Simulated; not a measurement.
## Simulated STM of Rh(111)-(2x2)-Mn surface alloy: cost of one run

Plane-wave DFT, RPBE, built-in PAW; Tersoff-Hamann images, but for the change named below. The cell holds 16 atoms.

File input.yaml:

```yaml
crystal:
  lattice:
    - [5.374011537, 0.0, 0.0]
    - [2.6870057685, 4.6540305113, 0.0]
    - [0.0, 0.0, 23.8817930688]
  atoms:
    - { symbol: Rh, position: [0.0, 0.0, 0.3559196739] }
    - { symbol: Rh, position: [0.0, 0.5, 0.3559196739] }
    - { symbol: Rh, position: [0.5, 0.0, 0.3559196739] }
[... 7 atom lines left out ...]
    - { symbol: Rh, position: [0.8323814896, 0.3338092552, 0.5378198948] }
    - { symbol: Rh, position: [0.8333333333, 0.8333333333, 0.5379902402] }
    - { symbol: Rh, position: [-0.0008800461, -0.0008800461, 0.6272314539] }
    - { symbol: Rh, position: [-0.0008800461, 0.5017600922, 0.6272314539] }
    - { symbol: Rh, position: [0.5017600922, -0.0008800461, 0.6272314539] }
    - { symbol: Mn, position: [0.5, 0.5, 0.6286719934], spin: 3.5 }
magnetization:
  spin_polarized: true
kpoints:
  mp_grid: { grid: [12, 12, 1] }
hamiltonian:
  xc: rpbe
scf:
  occupations: { method: fermi_dirac, width: 0.05 }
  convergence: { dr2_threshold: 1.0e-09 }
  n_extra_bands: 31
efield:
  axis: 3
  dipole_correction: true
  ramp_position: 0.97
  ramp_width: 0.06
output:
  band_densities: [{ e_range: [-0.5, 0] }, { e_range: [0, 0.5] }]
  write_potential: true
  write_density: true
  volumetric_format: npy
```

The run is started by

```bash
$ dft run input.yaml --threads 4 --pin off --max-ram 12288MiB --backend cpu --events-out ev --progress --plain --runs-dir out
```

The cutoff in use is 420 eV. For reference, a run of the same kind (16 atoms, 4 k-points, 166 bands, 11,581 plane waves and two spins; 21 SCF cycles) took 64 s and 2.4 GiB on the same hardware.

**Question.** How long does this run take on 4 threads of Intel Xeon Platinum 8259CL at 2.50GHz (Skylake/Cascade Lake), shared host, and how much memory does it need?

A cutoff of 420 eV is a sphere of radius 10.5 Å⁻¹, so a cell of 597 Å³ holds about V·G³/6π² = 11,673 plane waves. Symmetry cuts the 12×12×1 mesh from 144 to 19 points. The run has 19 k-points, 166 bands, 11,581 plane waves and two spins. Taking the work of a cycle as k-points × spins × bands × plane waves, that is 4.8 times the reference, or 5.1 min at the reference's 21 cycles. The run needed as many. One copy of the wavefunctions takes 1.1 GiB at 16 bytes a coefficient, against 0.23 GiB in the reference; grids, projectors and work arrays come on top. Measured: about 5.4 min, with a peak of 4.8 GiB. The estimate holds within 25 %.

[Logs are printed without paths, hosts, clocks, repeated set-up lines and the standing remarks that a program may print on its own settings, such as how far it seeks lower states.]

[Hosts, paths, dates, database ids (printed as entryN), source tags and the programs' standing remarks are cut or masked in the printed files.]
